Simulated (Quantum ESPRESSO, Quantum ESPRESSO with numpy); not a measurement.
**Carriers in Al3GaAs4 (ordered alloy, x = 0.25, cubic ordering, run in its primitive cell, cell built by hand)**

How do electrons and holes move in Al3GaAs4 (ordered alloy, x = 0.25, cubic ordering, run in its primitive cell, cell built by hand)? Find the band edges, their curvature and the transport coefficients against doping.

Calculated with Quantum ESPRESSO 7.5; DFT PBEsol, scalar-relativistic, plane waves, GBRV ultrasoft pseudopotentials.

Most raw output is cut from this account.

The structure was built from a prototype and need not be the compound's stable phase.

### Step 1. The structure

It takes space group P-43m (No. 215, cubic). The conventional cell has a = 5.659 Å, b = 5.659 Å, c = 5.659 Å, α = 90.00°, β = 90.00°, γ = 90.00°. Ga has 4 As at 2.45 Å nearest. Al has 4 As at 2.45 Å nearest. Nearest to As lie 1 Ga at 2.45 Å and 3 Al at 2.45 Å. Farther neighbours are not listed.

### Step 2. A first look on a coarse mesh

A cheap first run: it tells metal from semiconductor and sets the mesh and the occupations of what follows.

Contents of probe.in:

```
 &control
    calculation='scf',
    prefix='x',
    outdir='./tmp',
    pseudo_dir='./pseudo',
    tprnfor=.true.,
    tstress=.true.,
    verbosity='high',
 /
 &system
    ibrav=0,
    nat=8,
    ntyp=3,
    ecutwfc=45.0,
    ecutrho=270.0,
    occupations='smearing',
    smearing='gaussian',
    degauss=0.01,
 /
 &electrons
    conv_thr=1.0d-07,
    mixing_beta=0.7,
    electron_maxstep=100,
 /
ATOMIC_SPECIES
 Ga     69.7230  Ga.upf
 Al     26.9815  Al.upf
 As     74.9216  As.upf
CELL_PARAMETERS angstrom
     5.659000000    0.000000000    0.000000000
     0.000000000    5.659000000    0.000000000
     0.000000000    0.000000000    5.659000000
ATOMIC_POSITIONS crystal
 Ga     0.000000000   0.000000000   0.000000000
 Al     0.000000000   0.500000000   0.500000000
 Al     0.500000000   0.000000000   0.500000000
 Al     0.500000000   0.500000000   0.000000000
 As     0.250000000   0.250000000   0.250000000
 As     0.250000000   0.750000000   0.750000000
 As     0.750000000   0.250000000   0.750000000
 As     0.750000000   0.750000000   0.250000000
K_POINTS automatic
 4 4 4 0 0 0
```

Command:

```console
$ OMP_NUM_THREADS=1 mpirun -n 4 pw.x -nk 4 -in probe.in > probe.out
```

Elapsed: 19 s, on 4 MPI ranks of Arm Neoverse V1, shared host; peak memory 0.2 GiB; 74 s of CPU time.

Numbers from this step:

```
free energy                  : -8097.4281 eV
energy per atom              : -1012.1785 eV
volume per atom              : 22.65 Å³
pressure                     : 0.5510 GPa
gap on the ground-state mesh : 1.076 eV
```

The cell starts near rest (0.6 GPa), and the mesh shows a gap of 1.08 eV.

### Step 3. Relaxing the structure

Gaps and masses hang on the geometry, which is therefore relaxed at this level first.

relax.in, as its differences from probe.in of step 2:

```diff
@@ -1,3 +1,3 @@
  &control
-    calculation='scf',
+    calculation='vc-relax',
     prefix='x',
@@ -7,3 +7,5 @@
     tstress=.true.,
-    verbosity='high',
+    forc_conv_thr=2.0d-05,
+    etot_conv_thr=1.0d-07,
+    nstep=40,
  /
@@ -15,10 +17,14 @@
     ecutrho=270.0,
-    occupations='smearing',
-    smearing='gaussian',
-    degauss=0.01,
+    occupations='fixed',
+    nbnd=26,
  /
  &electrons
-    conv_thr=1.0d-07,
+    conv_thr=1.0d-11,
     mixing_beta=0.7,
     electron_maxstep=100,
+ /
+ &ions
+ /
+ &cell
+    press_conv_thr=0.1,
  /
```

Command:

```console
$ OMP_NUM_THREADS=1 mpirun -n 4 pw.x -nk 4 -in relax.in > relax.out
```

It took 2.2 min on 4 MPI ranks; peak memory 0.2 GiB; 8.9 min of CPU time.

Step by step:

| step | energy less that of the first step (eV) | largest force (eV/Å) | volume (Å³) |
| --- | --- | --- | --- |
| 1 | 0.0000 | 0.0295 | 181.23 |
| 2 | -0.0017 | 0.0224 | 181.78 |
| 3 | -0.0027 | 0.0129 | 182.38 |
| 4 | -0.0029 | 0.0059 | 182.71 |
| 5 | -0.0029 | 0.0043 | 182.71 |
| 6 | -0.0029 | 0.0025 | 182.70 |
| 7 | -0.0029 | 0.0000 | 182.70 |
| 8 | -0.0038 | 0.0000 | 182.70 |

| conventional cell, symmetrised | before | after | change |
| --- | --- | --- | --- |
| a (Å) | 5.659 | 5.674 | +0.3 % |
| b (Å) | 5.659 | 5.674 | +0.3 % |
| c (Å) | 5.659 | 5.674 | +0.3 % |
| volume (Å³/atom) | 22.65 | 22.84 | +0.8 % |

Numbers from this step:

| Quantity | Value |
| --- | --- |
| free energy | -8097.4319 eV |
| energy per atom | -1012.1790 eV |
| volume per atom | 22.84 Å³ |
| pressure | 0.002 GPa |
| gap on the ground-state mesh | 1.049 eV |

The relaxation ends with a largest force of 2.0e-5 eV/Å.

### Step 4. Ground state

The self-consistent density of the unstrained cell, on which its band runs build.

Contents of scf.in:

```
 &control
    calculation='scf',
    prefix='x',
    outdir='./tmp',
    pseudo_dir='./pseudo',
    tprnfor=.true.,
    tstress=.true.,
 /
 &system
    ibrav=0,
    nat=8,
    ntyp=3,
    ecutwfc=45.0,
    ecutrho=270.0,
    occupations='fixed',
    nbnd=26,
 /
 &electrons
    conv_thr=1.0d-12,
    mixing_beta=0.7,
    electron_maxstep=100,
 /
ATOMIC_SPECIES
 Ga     69.7230  Ga.upf
 Al     26.9815  Al.upf
 As     74.9216  As.upf
CELL_PARAMETERS angstrom
     5.674285332    0.000000000    0.000000000
     0.000000000    5.674285332    0.000000000
     0.000000000    0.000000000    5.674285332
ATOMIC_POSITIONS crystal
 Ga     0.000000000   0.000000000   0.000000000
 Al     0.000000000   0.500000000   0.500000000
 Al     0.500000000   0.000000000   0.500000000
 Al     0.500000000   0.500000000   0.000000000
 As     0.250257652   0.250257652   0.250257652
 As     0.250257652   0.749742348   0.749742348
 As     0.749742348   0.250257652   0.749742348
 As     0.749742348   0.749742348   0.250257652
K_POINTS automatic
 4 4 4 0 0 0
```

Command:

```console
$ OMP_NUM_THREADS=1 mpirun -n 4 pw.x -nk 4 -in scf.in > scf.out
```

Elapsed: 27 s, on 4 MPI ranks; peak memory 0.2 GiB; 1.8 min of CPU time.

At this level the gap is 1.05 eV on the k-mesh of the self-consistent run, which can miss the band edges.

### Step 5. Bands over the whole zone

Transport needs the bands over the whole zone. They are solved at fixed density on 10×10×10 points, with empty bands.

nscf.in, as its differences from scf.in of step 4:

```diff
@@ -1,3 +1,4 @@
  &control
-    calculation='scf',
+  verbosity = 'high'
+    calculation='nscf',
     prefix='x',
@@ -5,6 +6,5 @@
     pseudo_dir='./pseudo',
-    tprnfor=.true.,
-    tstress=.true.,
  /
  &system
+  nbnd = 38
     ibrav=0,
@@ -15,5 +15,6 @@
     occupations='fixed',
-    nbnd=26,
  /
  &electrons
+  diago_full_acc = .true.
+  diago_thr_init = 1.0d-9
     conv_thr=1.0d-12,
@@ -40,2 +41,2 @@
 K_POINTS automatic
- 4 4 4 0 0 0
+ 10 10 10 0 0 0
```

Command:

```console
$ OMP_NUM_THREADS=1 mpirun -n 4 pw.x -nk 4 -in nscf.in > nscf.out
```

Elapsed: 74 s, on 4 MPI ranks; peak memory 0.14 GiB; 4.9 min of CPU time.

Numbers from this step:

| Property | Result |
| --- | --- |
| gap on the band mesh | 1.049 eV |

### Step 6. Bands along a path

The levels are followed along a path through the zone.

A path through the symmetry points, for the eye.

bands.in, as its differences from nscf.in of step 5:

```diff
@@ -2,3 +2,3 @@
   verbosity = 'high'
-    calculation='nscf',
+    calculation='bands',
     prefix='x',
@@ -40,3 +40,12 @@
  As     0.749742348   0.749742348   0.250257652
-K_POINTS automatic
- 10 10 10 0 0 0
+K_POINTS crystal
+ 50
+   0.000000000  0.000000000  0.000000000 1
+   0.000000000  0.062500000  0.000000000 1
+   0.000000000  0.125000000  0.000000000 1
+   0.000000000  0.187500000  0.000000000 1
+   0.000000000  0.250000000  0.000000000 1
+   0.000000000  0.312500000  0.000000000 1
+   0.000000000  0.375000000  0.000000000 1
+   0.000000000  0.437500000  0.000000000 1
+      [... 42 more points cut here ...]
```

Command:

```console
$ OMP_NUM_THREADS=1 mpirun -n 4 pw.x -nk 4 -in bands.in > bands.out
```

The job ended after 72 s (4 MPI ranks; peak memory 0.14 GiB; 4.8 min of CPU time).

Electronic bands along the path, in eV, zero at the Fermi or highest occupied level of the dense run; v1 is the highest filled band, c1 the lowest empty one:

| point | v4 | v3 | v2 | v1 | c1 | c2 | c3 | c4 |
| --- | --- | --- | --- | --- | --- | --- | --- | --- |
| Γ | -2.28 | 0.00 | 0.00 | 0.00 | 1.22 | 1.36 | 1.36 | 1.36 |
| halfway | -2.06 | -1.52 | -0.53 | -0.53 | 1.57 | 2.33 | 2.43 | 2.43 |
| X | -1.47 | -1.47 | -1.37 | -1.37 | 2.23 | 2.44 | 3.46 | 3.59 |
| halfway | -1.99 | -1.98 | -1.08 | -1.02 | 3.12 | 3.46 | 3.50 | 3.69 |
| M | -1.02 | -0.96 | -0.96 | -0.94 | 2.83 | 3.23 | 3.23 | 3.34 |
| halfway | -2.14 | -1.91 | -1.13 | -0.18 | 2.03 | 2.65 | 2.72 | 3.02 |
| Γ | -2.28 | 0.00 | 0.00 | 0.00 | 1.22 | 1.36 | 1.36 | 1.36 |
| halfway | -1.70 | -1.70 | -0.52 | -0.52 | 1.98 | 2.40 | 2.50 | 2.50 |
| R | -0.89 | -0.85 | -0.85 | -0.85 | 1.05 | 2.00 | 2.00 | 2.00 |
| halfway | -1.44 | -1.40 | -1.22 | -1.14 | 2.50 | 2.93 | 3.42 | 3.63 |
| X | -1.47 | -1.47 | -1.37 | -1.37 | 2.23 | 2.44 | 3.46 | 3.59 |
| jump to R | -0.89 | -0.85 | -0.85 | -0.85 | 1.05 | 2.00 | 2.00 | 2.00 |
| halfway | -0.98 | -0.91 | -0.91 | -0.91 | 2.18 | 2.87 | 2.87 | 2.94 |
| M | -1.02 | -0.96 | -0.96 | -0.94 | 2.83 | 3.23 | 3.23 | 3.34 |

The path shows an indirect gap of 1.05 eV (valence top at Γ, conduction bottom at R). The least direct gap is 1.22 eV.

### Step 7. Effective masses

The curvature is taken from levels at small steps around each extremum, in 13 directions and at two step lengths.

bands.in, as its differences from that of step 6:

```diff
@@ -41,11 +41,11 @@
 K_POINTS crystal
- 50
-   0.000000000  0.000000000  0.000000000 1
-   0.000000000  0.062500000  0.000000000 1
-   0.000000000  0.125000000  0.000000000 1
-   0.000000000  0.187500000  0.000000000 1
-   0.000000000  0.250000000  0.000000000 1
-   0.000000000  0.312500000  0.000000000 1
-   0.000000000  0.375000000  0.000000000 1
-   0.000000000  0.437500000  0.000000000 1
-      [... 42 more points cut here ...]
+ 159
+  -0.500000000 -0.500000000 -0.500000000 1
+  -0.463876378 -0.500000000 -0.500000000 1
+  -0.500000000 -0.463876378 -0.500000000 1
+  -0.500000000 -0.500000000 -0.463876378 1
+  -0.474456742 -0.474456742 -0.500000000 1
+  -0.474456742 -0.525543258 -0.500000000 1
+  -0.474456742 -0.500000000 -0.474456742 1
+  -0.474456742 -0.500000000 -0.525543258 1
+      [... 151 more points cut here ...]
```

It took 3.7 min on 4 MPI ranks; peak memory 0.14 GiB.

Numbers from this step:

```yaml
gap: 1.049 eV
least_direct_gap_at_the_extrema: 1.219 eV
```

Principal masses from central differences at 0.008 and 0.03 1/Å; none where several bands meet, where no mass tensor could be fitted or where the gap at the point is too small for a parabola; 0.04 and 0.08 1/Å away from Γ, extrapolated to zero step, since the plane-wave count jumps with k. Band extrema:

| band | point | k1 | k2 | k3 | valleys in the zone | degeneracy | E - E_VBM (eV) | direct gap there (eV) | m1 (m_e) | m2 (m_e) | m3 (m_e) | DOS mass of one valley (m_e) | conductivity mass (m_e) | non-parabolicity (1/eV) |
| --- | --- | --- | --- | --- | --- | --- | --- | --- | --- | --- | --- | --- | --- | --- |
| conduction | R | -0.5 | -0.5 | -0.5 | 1 | 1 | 1.049 | 1.899 | 0.139 | 0.139 | 0.139 | 0.139 | 0.139 | - |
| conduction | Γ | 0 | 0 | 0 | 1 | 1 | 1.219 | 1.219 | 0.158 | 0.158 | 0.158 | 0.158 | 0.158 | - |
| valence | Γ | 0 | 0 | 0 | 1 | 3 | 0 | 1.219 | - | - | - | - | - | - |

Cartesian directions of the cell. Directional masses, by row:

| band | point | branch from the edge | offset from the edge (eV) | m along 100 (m_e) | m along 010 (m_e) | m along 001 (m_e) | m along 110 (m_e) | m along 101 (m_e) | m along 011 (m_e) | m along 111 (m_e) |
| --- | --- | --- | --- | --- | --- | --- | --- | --- | --- | --- |
| conduction | R | 1 | 0 | 0.139 | 0.139 | 0.139 | 0.14 | 0.14 | 0.14 | 0.139 |
| conduction | Γ | 1 | 0 | 0.158 | 0.158 | 0.158 | 0.158 | 0.158 | 0.158 | 0.158 |
| valence | Γ | 1 | 0 | 0.455 | 0.455 | 0.455 | 4.96 | 4.96 | 4.96 | 1.15 |
| valence | Γ | 2 | 0 | 0.455 | 0.455 | 0.455 | 0.454 | 0.454 | 0.454 | 1.15 |
| valence | Γ | 3 | 0 | 0.089 | 0.089 | 0.089 | 0.0756 | 0.0756 | 0.0756 | 0.0719 |

The band alignment (eV, zero at the valence-band maximum):

|  | energy (eV) |
| --- | --- |
| conduction R | 1.05 |
| conduction Γ | 1.22 |
| valence Γ | 0.00 |
| valence Γ | 0.00 |
| valence Γ | 0.00 |

The refined gap is 1.049 eV, within a few meV of the value on the ground-state mesh. The valence top is threefold here, which spin–orbit coupling would split.

### Step 8. Transport from the interpolated bands

Boltzmann transport with one relaxation time: doping only moves the chemical potential, and τ drops out of the Seebeck and Hall coefficients.

This step: DFT PBEsol, scalar-relativistic, plane waves, GBRV ultrasoft pseudopotentials (Quantum ESPRESSO with numpy post-processing).

This step gave:

| Quantity | Value |
| --- | --- |
| hole density-of-states mass at 300 K | 1.5 m_e, all valleys |
| electron density-of-states mass at 300 K | 0.143 m_e, all valleys; rough where light |
| gap used | 1.049 eV |

Rigid bands, constant relaxation time; rows that the mesh does not resolve are left out; x, y and z agree. Transport, by row, the first 40 of 47 rows:

| T (K) | doping (cm^-3, + holes) | mu - E_VBM (eV) | S x (uV/K) | sigma/tau x (1/(Ω m s)) | kappa_e/tau x (W/(m K s)) | S² sigma/tau x (W/(m K² s)) | R_H, B along z (cm³/C) | Lorenz number (1e-8 V²/K²) | conductivity mass (m_e) | minority/majority carriers | mean S with tau ~ 1/DOS (uV/K) |
| --- | --- | --- | --- | --- | --- | --- | --- | --- | --- | --- | --- |
| 300 | -1.00e21 | 1.619 | -35.3 | 6.21e19 | 4.56e14 | 7.73e10 | -0.00665 | 2.45 | 0.454 | 2.90e-29 | -13.4 |
| 300 | -3.00e20 | 1.45 | -52.1 | 2.29e19 | 1.71e14 | 6.22e10 | -0.0232 | 2.49 | 0.369 | 6.60e-26 | -0.3 |
| 300 | -1.00e20 | 1.338 | -57.3 | 9.92e18 | 7.64e13 | 3.26e10 | -0.0681 | 2.57 | 0.284 | 1.50e-23 | 8.2 |
| 300 | -3.00e19 | 1.235 | -73.6 | 4.05e18 | 3.08e13 | 2.19e10 | -0.217 | 2.53 | 0.209 | 2.80e-21 | 9.6 |
| 300 | -1.00e19 | 1.153 | -97.9 | 1.64e18 | 1.16e13 | 1.57e10 | -0.632 | 2.37 | 0.172 | 2.00e-19 | -47.3 |
| 300 | -1.00e18 | 1.048 | -247.8 | 1.84e17 | 1.09e12 | 1.13e10 | -6.28 | 1.97 | 0.154 | 1.20e-16 | -199.3 |
| 300 | -1.00e17 | 0.9826 | -440 | 1.86e16 | 1.07e11 | 3.60e9 | -62.8 | 1.91 | 0.151 | 1.40e-14 | -389.5 |
| 300 | 1.00e17 | 0.1586 | 768.2 | 5.86e15 | 3.09e10 | 3.46e9 | 67.1 | 1.76 | 0.481 | 1.50e-14 | 703.9 |
| 300 | 1.00e18 | 0.0989 | 569.9 | 5.86e16 | 3.09e11 | 1.90e10 | 6.7 | 1.76 | 0.481 | 1.50e-16 | 506.1 |
| 300 | 3.00e18 | 0.0703 | 475.5 | 1.76e17 | 9.28e11 | 3.97e10 | 2.23 | 1.76 | 0.482 | 1.60e-17 | 412.7 |
| 300 | 1.00e19 | 0.0382 | 372.7 | 5.83e17 | 3.10e12 | 8.10e10 | 0.664 | 1.77 | 0.483 | 1.40e-18 | 313.2 |
| 300 | 3.00e19 | 0.0072 | 280.4 | 1.74e18 | 9.35e12 | 1.37e11 | 0.217 | 1.79 | 0.487 | 1.40e-19 | 228.6 |
| 300 | 1.00e20 | -0.0332 | 183.5 | 5.68e18 | 3.24e13 | 1.91e11 | 0.0622 | 1.9 | 0.496 | 8.90e-21 | 145.1 |
| 300 | 3.00e20 | -0.0881 | 108.8 | 1.65e19 | 1.06e14 | 1.95e11 | 0.0191 | 2.13 | 0.512 | 3.50e-22 | 75.7 |
| 300 | 1.00e21 | -0.199 | 52.6 | 5.31e19 | 3.61e14 | 1.47e11 | 0.00538 | 2.27 | 0.531 | 1.40e-24 | 39.4 |
| 600 | -1.00e21 | 1.609 | -69.8 | 6.21e19 | 9.02e14 | 3.02e11 | -0.00651 | 2.42 | 0.454 | 4.70e-15 | -25.1 |
| 600 | -3.00e20 | 1.43 | -99.4 | 2.24e19 | 3.44e14 | 2.21e11 | -0.0233 | 2.56 | 0.378 | 5.00e-13 | 1.6 |
| 600 | -1.00e20 | 1.309 | -120.3 | 9.34e18 | 1.54e14 | 1.35e11 | -0.0705 | 2.75 | 0.302 | 1.60e-11 | 5.7 |
| 600 | -3.00e19 | 1.198 | -152.2 | 3.58e18 | 5.92e13 | 8.29e10 | -0.23 | 2.76 | 0.236 | 4.50e-10 | -33.2 |
| 600 | -1.00e19 | 1.111 | -202.3 | 1.38e18 | 2.20e13 | 5.66e10 | -0.676 | 2.65 | 0.204 | 7.20e-9 | -102.8 |
| 600 | -3.00e18 | 1.033 | -284 | 4.46e17 | 6.77e12 | 3.60e10 | -2.22 | 2.53 | 0.19 | 1.10e-7 | -194.2 |
| 600 | -1.00e18 | 0.9707 | -371.6 | 1.52e17 | 2.26e12 | 2.10e10 | -6.65 | 2.48 | 0.185 | 1.10e-6 | -284.4 |
| 600 | -1.00e17 | 0.849 | -566.6 | 1.54e16 | 2.28e11 | 4.94e9 | -66.4 | 2.47 | 0.183 | 1.10e-4 | -480.6 |
| 600 | 1.00e17 | 0.38 | 855.9 | 5.54e15 | 6.50e10 | 4.06e9 | 59.1 | 1.96 | 0.509 | 1.20e-4 | 786.2 |
| 600 | 1.00e18 | 0.2609 | 658.3 | 5.53e16 | 5.99e11 | 2.40e10 | 5.92 | 1.8 | 0.509 | 1.20e-6 | 609.2 |
| 600 | 3.00e18 | 0.2039 | 563.7 | 1.66e17 | 1.79e12 | 5.27e10 | 1.97 | 1.8 | 0.509 | 1.30e-7 | 514.9 |
| 600 | 1.00e19 | 0.1409 | 460.3 | 5.53e17 | 5.99e12 | 1.17e11 | 0.59 | 1.81 | 0.51 | 1.10e-8 | 411.9 |
| 600 | 3.00e19 | 0.0822 | 366.5 | 1.66e18 | 1.81e13 | 2.22e11 | 0.196 | 1.82 | 0.511 | 1.20e-9 | 319.2 |
| 600 | 1.00e20 | 0.013 | 265.8 | 5.48e18 | 6.10e13 | 3.87e11 | 0.0577 | 1.86 | 0.514 | 9.60e-11 | 221.4 |
| 600 | 3.00e20 | -0.0632 | 179.4 | 1.62e19 | 1.89e14 | 5.22e11 | 0.0186 | 1.94 | 0.522 | 7.30e-12 | 140.1 |
| 600 | 1.00e21 | -0.1893 | 99.6 | 5.22e19 | 6.73e14 | 5.18e11 | 0.00518 | 2.15 | 0.54 | 1.90e-13 | 69.4 |
| 900 | -1.00e21 | 1.593 | -101.3 | 6.18e19 | 1.33e15 | 6.34e11 | -0.00637 | 2.4 | 0.456 | 3.60e-10 | -31.1 |
| 900 | -3.00e20 | 1.399 | -143.1 | 2.17e19 | 5.07e14 | 4.44e11 | -0.0233 | 2.6 | 0.39 | 1.50e-8 | -7.3 |
| 900 | -1.00e20 | 1.264 | -180.9 | 8.61e18 | 2.19e14 | 2.82e11 | -0.0723 | 2.83 | 0.327 | 2.50e-7 | -23.3 |
| 900 | -3.00e19 | 1.138 | -234.6 | 3.05e18 | 8.13e13 | 1.68e11 | -0.243 | 2.96 | 0.277 | 4.30e-6 | -85.5 |
| 900 | -1.00e19 | 1.038 | -302.9 | 1.11e18 | 2.98e13 | 1.02e11 | -0.728 | 2.98 | 0.253 | 4.70e-5 | -164.3 |
| 900 | -3.00e18 | 0.9372 | -394.1 | 3.48e17 | 9.51e12 | 5.41e10 | -2.42 | 3.04 | 0.243 | 5.70e-4 | -261.2 |
| 900 | -1.00e18 | 0.8502 | -481 | 1.18e17 | 3.84e12 | 2.74e10 | -7.17 | 3.6 | 0.239 | 0.0052 | -353.2 |
| 900 | -1.00e17 | 0.6955 | -469.3 | 1.84e16 | 4.95e12 | 4.06e9 | -39.4 | 29.8 | - | 0.28 | -515.7 |
| 900 | 1.00e17 | 0.5963 | 255.4 | 1.20e16 | 7.14e12 | 7.83e8 | -11.8 | 66.1 | - | 0.28 | -542.7 |

Mean of the diagonal. The Seebeck coefficient by p-type doping:

| p-type doping (cm^-3) | 300 K (μV/K) | 600 K (μV/K) | 900 K (μV/K) |
| --- | --- | --- | --- |
| 1.0e17 | 768 | 856 | 255 |
| 1.0e18 | 570 | 658 | 692 |
| 3.0e18 | 476 | 564 | 615 |
| 1.0e19 | 373 | 460 | 513 |
| 3.0e19 | 280 | 366 | 419 |
| 1.0e20 | 184 | 266 | 317 |
| 3.0e20 | 109 | 179 | 228 |
| 1.0e21 | 52.6 | 99.6 | 140 |

The density of states has structure finer than the step of the table below, so its rows give means over 0.2 eV, whole bins alone (the curve runs from -1.5 to 2.54 eV). Peaks (eV: height): -0.90: 8.25.

Density of states against energy, zero at the valence-band maximum; means over each step:

| energy (eV) | density of states (states/eV/cell) |
| --- | --- |
| -1.4 | 5.53 |
| -1.2 | 5.83 |
| -1.0 | 6.02 |
| -0.8 | 4.20 |
| -0.6 | 2.62 |
| -0.4 | 2.24 |
| -0.2 | 1.37 |
| 0.0 | 0.297 |
| 0.2 | 0 |
| 0.4 | 0 |
| 0.6 | 0 |
| 0.8 | 0 |
| 1.0 | 0.00245 |
| 1.2 | 0.0515 |
| 1.4 | 0.340 |
| 1.6 | 0.960 |
| 1.8 | 1.52 |
| 2.0 | 2.22 |
| 2.2 | 3.04 |
| 2.4 | 3.88 |

The hot, lightly doped rows show conduction by both carriers. Its onset is set by the gap, which a semilocal level does not get right.

Settings: bands on 10×10×10 points, 416 star functions (5 a point), sums on 70×70×70; no shift of the gap.

The thermal density-of-states mass of electrons, 0.14 mₑ, agrees with 0.14 mₑ from the curvature and the valley count.

### Step 9. Results

```
gap                                                      : 1.049 eV, indirect
valence-band maximum                                     : Γ
conduction-band minimum                                  : R
electron masses (mₑ)                                     : 0.139, 0.139, 0.139
hole masses along [100], from the top branch down (mₑ)   : 0.455, 0.455, 0.089
hole masses along [111], from the top branch down (mₑ)   : 1.15, 1.15, 0.0719
Seebeck coefficient at 300 K, n-type 1e19 cm⁻³ (x, y, z) : -98, -98, -98 µV/K
Seebeck coefficient at 300 K, p-type 1e19 cm⁻³ (x, y, z) : 373, 373, 373 µV/K
```

In words: Al3GaAs4 (ordered alloy, x = 0.25, cubic ordering, run in its primitive cell, cell built by hand) has an indirect gap of 1.05 eV at this level, from Γ to R, with conductivity masses of 0.14 mₑ (from the curvature) for electrons and 0.48 mₑ (thermal average) for holes. The conduction valley is nearly isotropic. A second conduction valley lies only 0.170 eV higher and fills at high doping or temperature. The valence top is 3-fold degenerate, so holes have several branches whose masses depend on direction. Spin–orbit coupling, left out here, would split a branch off, which lowers the hole density of states and the p-type Seebeck coefficient. At 1e20 cm⁻³ and 300 K the power factor over τ is larger for holes, by a factor of 5.9; equal relaxation times are assumed, which favours heavy bands. At low doping and high temperature, carriers excited across this gap cut the Seebeck coefficient and raise the Lorenz number. Between 1e17 and 1e18 cm⁻³ the Seebeck coefficient of holes falls by 198 µV/K, the (k/e) ln 10 = 198 µV/K a decade of a non-degenerate gas. Semilocal functionals usually give gaps that are too small, and light masses that are too light along with them. Spin–orbit coupling is left out, which can shift and split bands of the heavier elements. One small ordered cell stands for the alloy; a random alloy has other splittings and another bowing.

[Launcher and loader lines and one remark on files are left out of these logs.]

[Logs are printed without paths, hosts, clocks, repeated set-up lines and the standing remarks that a program may print on its own settings, such as how far it seeks lower states.]

[Hosts, paths, dates, database ids (printed as entryN), source tags and the programs' standing remarks are cut or masked in the printed files.]
